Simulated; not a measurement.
```
Lattice dynamics of AgHPt (built on the sites of a database entry of LiHPd)
1.0
     2.79120    0.00000    0.00000
     0.00000    2.79120    0.00000
     0.00000    0.00000    4.57574
Ag H Pt
1 1 1
Direct
  0.50000 0.50000 0.50000
  0.50000 0.50000 0.00000
  0.00000 0.00000 0.00000
# method: DFT r2SCAN, scalar-relativistic, plane waves, PAW
# program: unnamed code
# settings of one run: cutoff 500 eV, 16×16×12 k-mesh, Methfessel-Paxton occupations, smearing width 0.2 eV
# cost: 3 runs, 5 min in all on 8 threads of Arm Neoverse V2, shared host (the runs of this entry)
# notes: The structure was built from a prototype and need not be the compound’s stable phase. With no gap, or one that is small against the smearing, the frequencies hang on the k mesh and the smearing, most of all near Kohn anomalies. Spin-orbit coupling is left out, which can matter for the heavy elements here. The starting cell was built on a prototype and not taken from a measurement, so the phase need not exist. These are harmonic frequencies at zero temperature: anharmonic shifts, linewidths and thermal expansion are left out.
# space group after relaxation (within 0.01 Å): P4/mmm
# volume per atom: 11.9 Å³
# electronic character: no gap on this mesh
# highest optical mode at the zone centre (no LO-TO term): 668 cm⁻¹
# lowest optical zone-centre mode: -462 cm⁻¹
# imaginary modes at Γ (the only wavevector solved): yes
```

[Logs are printed without paths, hosts, clocks, repeated set-up lines and the standing remarks that a program may print on its own settings, such as how far it seeks lower states.]

[Hosts, paths, dates, database ids (printed as entryN), source tags and the programs' standing remarks are cut or masked in the printed files.]
